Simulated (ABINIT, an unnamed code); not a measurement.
# Calculated records

### SiTe2 (P-6m2): phonons by linear response

The cell holds 3 atoms: 1 Si and 2 Te. Cell: a = 3.509 Å, b = 3.509 Å, c = 16.600 Å, α = 90.0°, β = 90.0°, γ = 120.0°. Vacuum lies along c.

```
method                                                             : DFT LDA, scalar-relativistic, plane waves, HGH norm-conserving pseudopotentials
program                                                            : ABINIT 10.8.3
settings of one run                                                : cutoff 20 Ha, 12×12×1 k-mesh, nonlocal form spherical harmonics, Gaussian occupations, smearing width 0.01 Ha, tolvrs 1.00e-10, 3×3×1 q-mesh
notes                                                              : The program’s warnings: Pseudopotential file pspxc: 1, not equal TO input ixc: 7 
 and ASR/=0 not allowed with q/=0 => ASR reset to 0 locally 
. The imaginary part of the path lies between the solved wavevectors, so it may come from the interpolation. These are harmonic frequencies at zero temperature: anharmonic shifts and linewidths and thermal expansion are left out. Spin-orbit coupling is left out, which can matter for the heavy elements here. The sheet is repeated along c with vacuum between and no cut of the Coulomb interaction; dielectric tensors refer to the cell with its vacuum, no LO-TO term enters the bands, and the bending branch near Γ is rough. In a metal the frequencies hang on the k mesh and the smearing, most of all near Kohn anomalies. A run in a second program is left out, since it treats the direction across the vacuum otherwise.
space group after relaxation                                       : P-6m2
area per atom                                                      : 3.55 Å²
highest optical zone-centre mode (no LO-TO term)                   : 175.8 cm⁻¹
lowest optical zone-centre mode                                    : 56.4 cm⁻¹
q mesh                                                             : 3×3×1
lowest mode on the q mesh (acoustic ones at the zone centre apart) : 22.9 cm⁻¹
imaginary modes on the q mesh                                      : none
```

SiTe2 (P-6m2) is dynamically stable on the 3×3×1 mesh; its spectrum reaches 258 cm⁻¹. At the LDA level the optical modes of SiTe2 (P-6m2) at the zone centre run from 56 to 176 cm⁻¹.

Measured cost of this study's runs, whether or not they are used above (LDA, SiTe2, 3 atoms), on shared hosts:

| program | run | k-mesh | cutoff | q-mesh | hardware | wall time |
| --- | --- | --- | --- | --- | --- | --- |
| unnamed code | SCF | 6×6×1 | 1120 eV | – | 4 threads of Arm Neoverse V1 | 6.6 s |
| unnamed code | cell relaxation | 12×12×1 | 1120 eV | – | 4 threads of Arm Neoverse V1 | 1.9 min |

Each time is that of one step. Some steps read the files of earlier runs, which need not all be listed here.

[Host names and launcher messages were left out of these logs when they were recorded.]

[Logs are printed without paths, hosts, clocks, repeated set-up lines and the standing remarks that a program may print on its own settings, such as how far it seeks lower states.]

[Hosts, paths, dates, database ids (printed as entryN), source tags and the programs' standing remarks are cut or masked in the printed files.]
